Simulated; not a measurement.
# Cr2W in the C11b ordering: electron–phonon coupling and resistivity

How good a conductor is Cr2W in the C11b ordering when only phonons scatter, and how much computing does the answer need?

Main program and level: unnamed code; DFT PBEsol, scalar-relativistic, plane waves, PAW.

Report form: the programs' logs are mostly left out.

The structure was built from a prototype and need not be the compound's stable phase.

### Step 1. Starting point

The structure is tetragonal, space group I4/mmm (No. 139). Conventional cell: a = 2.979 Å, b = 2.979 Å, c = 8.938 Å, α = 90.00°, β = 90.00°, γ = 90.00°. W has 8 Cr at 2.58 Å nearest. Nearest to Cr lie 4 W at 2.58 Å and 4 Cr at 2.58 Å. Farther neighbours are not listed.

### Step 2. Rough relaxation

Large forces or a large pressure at the start call for a first relaxation with loose thresholds.

The input, input.yaml:

```yaml
crystal:
  lattice:
    - [2.97924, 0.0, 0.0]
    - [0.0, 2.97924, 0.0]
    - [1.48962, 1.48962, 4.46886]
  atoms:
    - { symbol: W, position: [0.0, 0.0, 0.0] }
    - { symbol: Cr, position: [0.66666667, 0.66666667, 0.66666667] }
    - { symbol: Cr, position: [0.33333333, 0.33333333, 0.33333333] }
kpoints:
  mp_grid: { grid: [8, 8, 8] }
hamiltonian:
  xc: pbesol
scf:
  occupations: { method: gaussian, width: 0.1 }
output:
  forces: true
  stress: true
  eigenvalues: true
relax:
  adjacent_minimum: "off"
  f_tol: 0.05
  max_steps: 80
  cell: { stress_tol: 0.5 }
```

Command:

```console
$ dft run input.yaml --threads 4 --pin off --max-ram 8192MiB --backend cpu --events-out ev --progress --plain --runs-dir out
```

The job ended after 4.8 s (4 threads of Intel Xeon Platinum 8375C at 2.90GHz (Ice Lake), shared host; peak memory 0.46 GiB).

The steps of the relaxation:

| step | energy less that of the first step (eV) | largest force component (eV/Å) | pressure (GPa) | volume (Å³) |
| --- | --- | --- | --- | --- |
| 1 | 0.0000 | 0.8006 | -8.46 | 39.67 |
| 2 | -0.0609 | 0.1055 | 4.09 | 37.78 |
| 3 | -0.0761 | 0.0903 | 1.32 | 38.12 |
| 4 | -0.0785 | 0.1020 | -0.64 | 38.36 |
| 5 | -0.0791 | 0.0031 | 0.02 | 38.28 |
| 6* | -0.0785 | 0.0029 | 0.01 | 38.28 |

Relaxation steps marked * repeat the geometry before them on a plane-wave basis chosen anew for their cell, so energy and pressure can jump there.

The run keeps the 16 symmetry operations that it works with, so distortions that break them were not tested.

| conventional cell, symmetrised | before | after | change |
| --- | --- | --- | --- |
| a (Å) | 2.979 | 2.950 | -1.0 % |
| b (Å) | 2.979 | 2.950 | -1.0 % |
| c (Å) | 8.938 | 8.797 | -1.6 % |
| volume (Å³/atom) | 13.22 | 12.76 | -3.5 % |

The atoms that moved most (Å, as changes of fractional coordinates times the final cell):

| atom | dx | dy | dz | length |
| --- | --- | --- | --- | --- |
| Cr3 | 0.000 | 0.000 | 0.044 | 0.044 |
| Cr2 | 0.000 | 0.000 | -0.044 | 0.044 |

Final coordinates:

```
W Cr
1.0
     2.95007    0.00000    0.00000
     0.00000    2.95007    0.00000
     1.47503    1.47503    4.39842
W Cr
1 2
Cartesian
  0.0000 0.0000 0.0000
  2.9501 2.9501 2.8878
  1.4750 1.4750 1.5106
```

This step gave:

* pressure: 0.009151 GPa
* volume per atom: 12.76 Å³
* metallic on mesh: yes
* gap on the k-mesh: 0 eV

The largest force is now 0.0029 eV/Å and the largest stress component 0.013 GPa.

### Step 3. Relaxing cell and atoms

Lattice constant and positions set the bands and the force constants, so the cell is relaxed first.

input.yaml, the sections that differ from step 2:

```yaml
crystal:
  lattice:
    - [2.9500670104, 0.0, 0.0]
    - [0.0, 2.9500670104, 0.0]
    - [1.4750335052, 1.4750335052, 4.3984208226]
  atoms:
    - { symbol: W, position: [0.0, 0.0, 0.0] }
    - { symbol: Cr, position: [0.6717185386, 0.6717185386, 0.6565629229] }
    - { symbol: Cr, position: [0.3282814614, 0.3282814614, 0.3434370771] }
kpoints:
  mp_grid: { grid: [10, 10, 10] }
relax:
  adjacent_minimum: "off"
  f_tol: 0.005
  max_steps: 80
  cell: { stress_tol: 0.05 }
# hamiltonian, scf, output: as in step 2
```

Wall time 4.9 s (4 threads); peak memory 0.5 GiB; 18 s of CPU time.

Relaxation path:

| step | energy less that of the first step (eV) | largest force component (eV/Å) | pressure (GPa) | volume (Å³) |
| --- | --- | --- | --- | --- |
| 1 | 0.0000 | 0.0227 | -0.12 | 38.28 |
| 2 | 0.0000 | 0.0166 | 0.10 | 38.25 |
| 3 | -0.0001 | 0.0031 | -0.01 | 38.27 |
| 4 | -0.0001 | 0.0031 | -0.01 | 38.27 |

The log counts 1 steps on a newly chosen plane-wave basis, not all of them marked here; energy and pressure can jump at such steps. Relaxation step 2 was tried and not accepted.

| conventional cell, symmetrised | before | after | change |
| --- | --- | --- | --- |
| a (Å) | 2.950 | 2.948 | -0.1 % |
| b (Å) | 2.950 | 2.948 | -0.1 % |
| c (Å) | 8.797 | 8.806 | +0.1 % |
| volume (Å³/atom) | 12.76 | 12.76 | -0.0 % |

Final coordinates:

```xyz
3
Lattice="2.9480 0.0000 0.0000 0.0000 2.9480 0.0000 1.4740 1.4740 4.4030" Properties=species:S:1:pos:R:3 pbc="T T T"
W     0.0000    0.0000    0.0000
Cr    2.9480    2.9480    2.8913
Cr    1.4740    1.4740    1.5116
```

Numbers from this step:

- pressure: -0.006655 GPa

The largest force is now 0.0031 eV/Å and the largest stress component 0.011 GPa.

### Step 4. Tight relaxation

Phonons are second derivatives about the minimum, so the remaining forces must be small: the thresholds are tightened.

input.yaml, the sections that differ from step 3:

```yaml
crystal:
  lattice:
    - [2.9480221376, 0.0, 0.0]
    - [0.0, 2.9480221376, 0.0]
    - [1.4740110688, 1.4740110688, 4.4029755923]
  atoms:
    - { symbol: W, position: [0.0, 0.0, 0.0] }
    - { symbol: Cr, position: [0.671661332, 0.671661332, 0.6566773361] }
    - { symbol: Cr, position: [0.328338668, 0.328338668, 0.3433226639] }
scf:
  occupations: { method: methfessel_paxton, width: 0.2 }
relax:
  adjacent_minimum: "off"
  f_tol: 0.001
  max_steps: 60
  cell: { stress_tol: 0.01 }
# kpoints, hamiltonian, output: as in step 3
```

Elapsed: 4.6 s, on 4 threads; peak memory 0.5 GiB.

Little changed from the start: no atom moved by 0.005 Å and no cell edge by 0.1 %.

Numbers from this step:

```
pressure : -0.001114 GPa
```

The largest force is now 1.3e-4 eV/Å and the largest stress component 0.0018 GPa, small enough for phonons.

### Step 5. Phonons by linear response: q 2×2×2, k 6×6×6

Couplings are defined for a stable lattice alone, so phonons come first.

The input, input.yaml:

```yaml
crystal:
  lattice:
    - [2.948288012, 0.0, 0.0]
    - [0.0, 2.948288012, 0.0]
    - [1.474144006, 1.474144006, 4.4021627539]
  atoms:
    - { symbol: W, position: [0.0, 0.0, 0.0] }
    - { symbol: Cr, position: [0.6716653568, 0.6716653568, 0.6566692865] }
    - { symbol: Cr, position: [0.3283346432, 0.3283346432, 0.3433307135] }
kpoints:
  mp_grid: { grid: [6, 6, 6] }
hamiltonian:
  xc: pbesol
scf:
  occupations: { method: methfessel_paxton, width: 0.2 }
output:
  eigenvalues: true
phonons:
  method: dfpt
  qmesh: [2, 2, 2]
  temperatures: { t_max: 1000, t_step: 50 }
  qpath:
    path:
      - [[0.0, 0.0, 0.0], [0.5, 0.5, 0.5], [0.5, 0.5, 0.75], [0.5, 0.0, 0.5], [0.0, 0.0, 0.0], [0.0, 0.0, 0.5], [0.44393167, 0.0, 0.72196583]]
      - [[0.55606833, 0.0, 0.27803417], [0.0, 0.0, 0.0]]
      - [[0.5, 0.5, 0.5], [0.55606833, 0.44393167, 0.5]]
      - [[0.44393167, 0.44393167, 0.94393167], [0.0, 0.0, 0.5]]
    npoints: 10
```

Elapsed: 23 s, on 4 threads; peak memory 0.7 GiB.

This step gave:

* zero point energy: 0.1224 eV/cell
* share of imaginary modes in the plain interpolation between solved wavevectors: 0
* highest frequency, solved or plainly interpolated: 349.6 cm⁻¹
* Debye temperature (second moment): 427 K

Solved on the 2×2×2 mesh alone; all other wavevectors are interpolated. Phonon branches along the path, in cm⁻¹:

| point | branch 1 | branch 2 | branch 3 | branch 4 | branch 5 | branch 6 | branch 7 | branch 8 | branch 9 |
| --- | --- | --- | --- | --- | --- | --- | --- | --- | --- |
| Γ | 0 | 0 | 0 | 180 | 180 | 192 | 192 | 272 | 350 |
| halfway | 109 | 152 | 163 | 239 | 242 | 245 | 251 | 278 | 324 |
| X | 144 | 183 | 189 | 265 | 277 | 286 | 297 | 297 | 304 |
| halfway | 146 | 184 | 188 | 261 | 279 | 284 | 298 | 299 | 303 |
| P | 148 | 186 | 186 | 258 | 282 | 282 | 300 | 300 | 301 |
| halfway | 138 | 156 | 189 | 237 | 255 | 258 | 291 | 304 | 312 |
| N | 113 | 129 | 184 | 197 | 202 | 252 | 298 | 308 | 325 |
| halfway | 96 | 97 | 159 | 174 | 194 | 239 | 245 | 276 | 332 |
| Γ | 0 | 0 | 0 | 180 | 180 | 192 | 192 | 272 | 350 |
| halfway | 57 | 57 | 109 | 165 | 165 | 202 | 202 | 243 | 329 |
| M | 89 | 89 | 144 | 148 | 148 | 208 | 208 | 255 | 275 |
| halfway | 93 | 133 | 144 | 159 | 211 | 227 | 256 | 264 | 281 |
| S | 110 | 128 | 177 | 197 | 205 | 256 | 294 | 311 | 314 |
| jump to S0 | 110 | 128 | 177 | 197 | 205 | 256 | 294 | 311 | 314 |
| halfway | 93 | 105 | 170 | 183 | 184 | 246 | 252 | 287 | 332 |
| Γ | 0 | 0 | 0 | 180 | 180 | 192 | 192 | 272 | 350 |
| jump to X | 144 | 183 | 189 | 265 | 277 | 286 | 297 | 297 | 304 |
| halfway | 144 | 182 | 188 | 264 | 278 | 285 | 295 | 299 | 303 |
| R | 144 | 181 | 188 | 263 | 278 | 283 | 292 | 300 | 302 |
| jump to G | 144 | 181 | 188 | 263 | 278 | 283 | 292 | 300 | 302 |
| halfway | 131 | 137 | 151 | 226 | 227 | 248 | 262 | 266 | 285 |
| M | 89 | 89 | 144 | 148 | 148 | 208 | 208 | 255 | 275 |

Lowest modes at the softest wavevector of the mesh. Modes at q = (0.000, 0.000, 0.500), with each element's share of the kinetic energy:

| mode | frequency (cm⁻¹) | W % | Cr % |
| --- | --- | --- | --- |
| 1 | 88.6 | 88 | 12 |
| 2 | 88.6 | 88 | 12 |
| 3 | 144.0 | 95 | 5 |
| 4 | 148.3 | 0 | 100 |
| 5 | 148.3 | 0 | 100 |
| 6 | 208.2 | 12 | 88 |

Displacements in mode 2 (88.6 cm⁻¹), the largest set to 1, in the home cell:
```
W1   0.00  1.00  0.00
Cr2  0.00 -0.49  0.00
Cr3  0.00  0.49  0.00
```

Displacements in mode 6 (208.2 cm⁻¹), the largest set to 1, in the home cell:
```
W1  -0.28  0.00  0.00
Cr2 -1.00  0.00  0.00
Cr3  1.00  0.00  0.00
```

Among the solved wavevectors the lowest mode, translations apart, is 88.6 cm⁻¹, so these are real on this k mesh.

### Step 6. Coupling and resistivity: q 2×2×2, k 6×6×6, scattering 12×12×12

A first run on coarse meshes.

Changes to input.yaml since step 5:

```diff
@@ -28 +28,5 @@
     npoints: 10
+  electrical_resistivity:
+    mesh: [12, 12, 12]
+    temperatures: [20.0, 50.0, 77.0, 100.0, 150.0, 200.0, 300.0, 400.0, 600.0, 800.0]
+  electron_occupations: "off"
```

Wall time 2.3 min (4 threads); peak memory 1.5 GiB.

This step gave:

| Item | Value |
| --- | --- |
| resistivity at 300 K | 9.253 μΩ cm, mean of the axes |
| coupling constant λ | 0.3796 |
| density of states at the Fermi level | 0.9279 states/eV a spin and cell |
| log mean phonon energy ħω_log | 24.67 meV |
| transport coupling constant λ_tr | 0.367, 0.367, 0.366 (xx, yy, zz) |
| Drude plasma energy | 6.368, 6.368, 6.736 eV (xx, yy, zz) |
| resistivity times mean free path | 7.569, 7.569, 6.442 × 10⁻¹⁶ Ω m² (xx, yy, zz) |
| second-moment phonon energy ħω₂ | 27.21 meV, from the broadened α²F curve |

The Eliashberg function α²F has structure finer than the step of the table below, so its rows give means over 2 meV, whole bins alone (the curve runs from 0.169 to 43.2 meV). Peaks (meV: height): α²F 16.1: 0.234, 23.2: 0.278, 25.9: 0.411, 31.7: 0.407, 36.4: 0.264; α²F tr 16.1: 0.21, 23.2: 0.234, 25.9: 0.419, 31.7: 0.398, 36.4: 0.275.

Eliashberg function α²F against phonon energy; means over each step:

| phonon energy (meV) | α²F | α²F tr |
| --- | --- | --- |
| 2 | 3.5e-5 | 3.0e-6 |
| 4 | 5.5e-4 | 2.3e-4 |
| 6 | 0.00178 | 0.00101 |
| 8 | 0.00413 | 0.00331 |
| 10 | 0.00891 | 0.00821 |
| 12 | 0.0206 | 0.0173 |
| 14 | 0.0647 | 0.0539 |
| 16 | 0.147 | 0.142 |
| 18 | 0.0617 | 0.0610 |
| 20 | 0.0480 | 0.0454 |
| 22 | 0.164 | 0.138 |
| 24 | 0.222 | 0.204 |
| 26 | 0.327 | 0.325 |
| 28 | 0.207 | 0.208 |
| 30 | 0.221 | 0.231 |
| 32 | 0.286 | 0.287 |
| 34 | 0.162 | 0.172 |
| 36 | 0.212 | 0.222 |
| 38 | 0.188 | 0.191 |
| 40 | 0.0962 | 0.0873 |
| 42 | 0.0309 | 0.0272 |

By its own test the run is not converged in the mesh. λ = 0.380 and 9.25 μΩ cm at 300 K.

### Step 7. Electron–phonon run: q 2×2×2, k 8×8×8, scattering 12×12×12

The next rung changes the k mesh of the density and its response.

Changes to input.yaml since step 6:

```diff
@@ -10,3 +10,3 @@
 kpoints:
-  mp_grid: { grid: [6, 6, 6] }
+  mp_grid: { grid: [8, 8, 8] }
 hamiltonian:
@@ -31,2 +31 @@
     temperatures: [20.0, 50.0, 77.0, 100.0, 150.0, 200.0, 300.0, 400.0, 600.0, 800.0]
-  electron_occupations: "off"
```

The mesh is denser.

It took 2.9 min on 4 threads; peak memory 1.6 GiB; 11 min of CPU time.

This step gave:

| Item | Value |
| --- | --- |
| zero point energy | 0.1225 eV/cell |
| highest frequency, solved or plainly interpolated | 348.9 cm⁻¹ |
| resistivity at 300 K | 8.767 μΩ cm, mean of the axes |
| coupling constant λ | 0.358 |
| density of states at the Fermi level | 0.9292 states/eV a spin and cell |
| log mean phonon energy ħω_log | 25.44 meV |
| transport coupling constant λ_tr | 0.3464, 0.3464, 0.3459 (xx, yy, zz) |
| Drude plasma energy | 6.367, 6.367, 6.737 eV (xx, yy, zz) |
| resistivity times mean free path | 7.566, 7.566, 6.438 × 10⁻¹⁶ Ω m² (xx, yy, zz) |
| second-moment phonon energy ħω₂ | 28.01 meV, from the broadened α²F curve |

By its own test the run is not converged in the mesh. λ = 0.358 and 8.77 μΩ cm at 300 K, against 0.380 and 9.25 in the run with q 2×2×2, k 6×6×6, scattering 12×12×12 (-5.7 % and -5.3 %). N(E_F) moves by +0.1 % and the coupling-weighted phonon energy by +2.9 %; λ goes as N/ω², which would give -5.5 % if the matrix elements stayed.

### Step 8. Resistivity: phonons by Fourier interpolation alone

The phonons between the solved wavevectors can be interpolated plainly or with the electrons' self-energy, which keeps Kohn anomalies.

Changes to input.yaml since step 7:

```diff
@@ -31 +31,2 @@
     temperatures: [20.0, 50.0, 77.0, 100.0, 150.0, 200.0, 300.0, 400.0, 600.0, 800.0]
+  electron_occupations: "off"
```

Wall time 2.8 min (4 threads); peak memory 1.6 GiB; 10 min of CPU time.

Some points of the scattering mesh along the symmetry lines, up to three branches each (those of largest λ), at most 39 rows; the frequencies are those of the scattering step, which can differ from the solved and plainly interpolated ones; single rows converge slowly. Mode couplings:

| q1 | q2 | q3 | branch | ħω (meV) | λ_q | half width (meV) |
| --- | --- | --- | --- | --- | --- | --- |
| 0.4167 | 0.4167 | 0.4167 | 1 | 16.39 | 0.0645 | 0.0506 |
| 0.4167 | 0.4167 | 0.4167 | 6 | 35.04 | 0.0315 | 0.113 |
| 0.4167 | 0.4167 | 0.4167 | 9 | 37.16 | 0.0447 | 0.18 |
| 0.5 | 0.1667 | 0.5833 | 1 | 16.12 | 0.0377 | 0.0286 |
| 0.5 | 0.1667 | 0.5833 | 4 | 27.87 | 0.0364 | 0.0824 |
| 0.5 | 0.1667 | 0.5833 | 5 | 29.11 | 0.0403 | 0.0998 |
| 0.1667 | 0 | 0.1667 | 4 | 22.93 | 0.0788 | 0.121 |
| 0.1667 | 0 | 0.1667 | 5 | 25.23 | 0.142 | 0.264 |
| 0.1667 | 0 | 0.1667 | 7 | 28.17 | 0.119 | 0.276 |
| 0 | 0 | 0.3333 | 6 | 28.54 | 0.255 | 0.607 |
| 0 | 0 | 0.3333 | 7 | 28.54 | 0.255 | 0.607 |
| 0 | 0 | 0.3333 | 8 | 32.01 | 0.0753 | 0.225 |
| 0 | 0 | 0.5 | 6 | 29.35 | 0.157 | 0.396 |
| 0 | 0 | 0.5 | 7 | 29.35 | 0.157 | 0.396 |
| 0 | 0 | 0.5 | 9 | 36.22 | 0.0733 | 0.28 |

By its own test the run is not converged in the mesh. λ = 0.358 and 8.77 μΩ cm at 300 K, against 0.380 and 9.25 in the run with q 2×2×2, k 6×6×6, scattering 12×12×12 (-5.7 % and -5.3 %). N(E_F) moves by +0.1 % and the coupling-weighted phonon energy by +2.9 %; λ goes as N/ω², which would give -5.5 % if the matrix elements stayed. Other meshes differ between these two runs as well, so not all of this comes from the named setting.

### Step 9. Couplings from displaced supercells: supercell 2×2×2, k 10×10×10

Displaced supercells give the couplings at their own wavevectors under any functional, without linear response.

input.yaml, the sections that differ from step 8:

```yaml
kpoints:
  mp_grid: { grid: [10, 10, 10] }
phonons:
  method: fd
  supercell: [2, 2, 2]
  temperatures: { t_max: 1000, t_step: 50 }
  qpath:
    path:
      - [[0.0, 0.0, 0.0], [0.5, 0.5, 0.5], [0.5, 0.5, 0.75], [0.5, 0.0, 0.5], [0.0, 0.0, 0.0], [0.0, 0.0, 0.5], [0.44393167, 0.0, 0.72196583]]
      - [[0.55606833, 0.0, 0.27803417], [0.0, 0.0, 0.0]]
      - [[0.5, 0.5, 0.5], [0.55606833, 0.44393167, 0.5]]
      - [[0.44393167, 0.44393167, 0.94393167], [0.0, 0.0, 0.5]]
    npoints: 10
  commensurate_couplings: {}
# crystal, hamiltonian, scf, output: as in step 8
```

The job ended after 2.5 min (4 threads; peak memory 3.2 GiB).

Numbers from this step:

```yaml
zero_point_energy: 0.1229 eV/cell
highest_frequency_solved_or_plainly_interpolated: 351.2 cm⁻¹
debye_temperature_second_moment: 428 K
```

At the supercell's wavevectors; few wavevectors, no converged lambda. Couplings at the supercell's wavevectors:

| channel | q1 | q2 | q3 | star | mode | omega (meV) | lambda, width 0.149 eV | lambda, width 0.298 eV | <D²> (eV/Å)², width 0.149 eV | <D²> (eV/Å)², width 0.298 eV |
| --- | --- | --- | --- | --- | --- | --- | --- | --- | --- | --- |
| 1 | 0 | 0 | 0 | 1 | 4 | 24.48 | 0.06728 | 0.08366 | 0.2098 | 0.3701 |
| 1 | 0 | 0 | 0 | 1 | 5 | 24.48 | 0.06728 | 0.08366 | 0.2098 | 0.3701 |
| 1 | 0 | 0 | 0 | 1 | 6 | 24.89 | 0.39 | 0.27 | 0.931 | 0.9145 |
| 1 | 0 | 0 | 0 | 1 | 7 | 24.89 | 0.39 | 0.27 | 0.931 | 0.9145 |
| 1 | 0 | 0 | 0 | 1 | 8 | 33.68 | 0.01145 | 0.05036 | 0.06752 | 0.4215 |
| 1 | 0 | 0 | 0 | 1 | 9 | 43.55 | 0.07986 | 0.0825 | 0.5837 | 0.8556 |
| 1 | 0 | 0 | 0.5 | 1 | 1 | 11.09 | 0.0362 | 0.02862 | 0.07639 | 0.07039 |
| 1 | 0 | 0 | 0.5 | 1 | 2 | 11.09 | 0.0362 | 0.02862 | 0.07639 | 0.07039 |
| 1 | 0 | 0 | 0.5 | 1 | 3 | 18.87 | 0.04406 | 0.03668 | 0.09885 | 0.09588 |
| 1 | 0 | 0 | 0.5 | 1 | 4 | 18.87 | 0.04406 | 0.03668 | 0.09885 | 0.09588 |
| 1 | 0 | 0 | 0.5 | 1 | 5 | 19.98 | 0.02565 | 0.04925 | 0.2276 | 0.5092 |
| 1 | 0 | 0 | 0.5 | 1 | 6 | 29.42 | 0.06151 | 0.1325 | 0.3663 | 0.9191 |
| 1 | 0 | 0 | 0.5 | 1 | 7 | 29.42 | 0.06151 | 0.1325 | 0.3663 | 0.9191 |
| 1 | 0 | 0 | 0.5 | 1 | 8 | 33.5 | 0.01509 | 0.0196 | 0.1067 | 0.1615 |
| 1 | 0 | 0 | 0.5 | 1 | 9 | 35.85 | 0.02943 | 0.07498 | 0.2384 | 0.7079 |
| 1 | 0 | 0.5 | 0 | 4 | 1 | 15.15 | 0.1177 | 0.1093 | 0.6909 | 0.7175 |
| 1 | 0 | 0.5 | 0 | 4 | 2 | 16.2 | 0.0588 | 0.06328 | 0.3446 | 0.4147 |
| 1 | 0 | 0.5 | 0 | 4 | 3 | 24.52 | 0.1661 | 0.1539 | 0.7489 | 0.776 |
| 1 | 0 | 0.5 | 0 | 4 | 4 | 24.61 | 0.06488 | 0.06508 | 0.2922 | 0.3277 |
| 1 | 0 | 0.5 | 0 | 4 | 5 | 24.69 | 0.01638 | 0.01808 | 0.2146 | 0.2649 |
| 1 | 0 | 0.5 | 0 | 4 | 6 | 31.12 | 0.05055 | 0.06031 | 0.3642 | 0.4859 |
| 1 | 0 | 0.5 | 0 | 4 | 7 | 36.09 | 0.02828 | 0.02826 | 0.2925 | 0.3269 |
| 1 | 0 | 0.5 | 0 | 4 | 8 | 37.64 | 0.039 | 0.04232 | 0.411 | 0.4988 |
| 1 | 0 | 0.5 | 0 | 4 | 9 | 39.66 | 0.04116 | 0.03288 | 0.5069 | 0.4529 |
| 1 | 0.5 | 0.5 | 0 | 2 | 1 | 16.81 | 0.09558 | 0.1269 | 0.6713 | 1.025 |
| 1 | 0.5 | 0.5 | 0 | 2 | 2 | 22.34 | 0.03597 | 0.02595 | 0.4577 | 0.3798 |
| 1 | 0.5 | 0.5 | 0 | 2 | 3 | 23.03 | 0.0137 | 0.0119 | 0.1939 | 0.1937 |
| 1 | 0.5 | 0.5 | 0 | 2 | 4 | 31.55 | 0.04644 | 0.0592 | 0.4462 | 0.6541 |
| 1 | 0.5 | 0.5 | 0 | 2 | 5 | 34.63 | 0.07827 | 0.04551 | 0.8369 | 0.5597 |
| 1 | 0.5 | 0.5 | 0 | 2 | 6 | 34.65 | 0.03893 | 0.03607 | 0.4169 | 0.4442 |
| 1 | 0.5 | 0.5 | 0 | 2 | 7 | 35.98 | 0.0174 | 0.02138 | 0.201 | 0.2839 |
| 1 | 0.5 | 0.5 | 0 | 2 | 8 | 36.47 | 0.01903 | 0.02094 | 0.238 | 0.3011 |
| 1 | 0.5 | 0.5 | 0 | 2 | 9 | 38.06 | 0.02304 | 0.02682 | 0.3191 | 0.427 |

Among the solved wavevectors the lowest mode, translations apart, is 89.4 cm⁻¹, so these are real on this k mesh.

[end of part 1 of 2]

[Logs are printed without paths, hosts, clocks, repeated set-up lines and the standing remarks that a program may print on its own settings, such as how far it seeks lower states.]

[Hosts, paths, dates, database ids (printed as entryN), source tags and the programs' standing remarks are cut or masked in the printed files.]
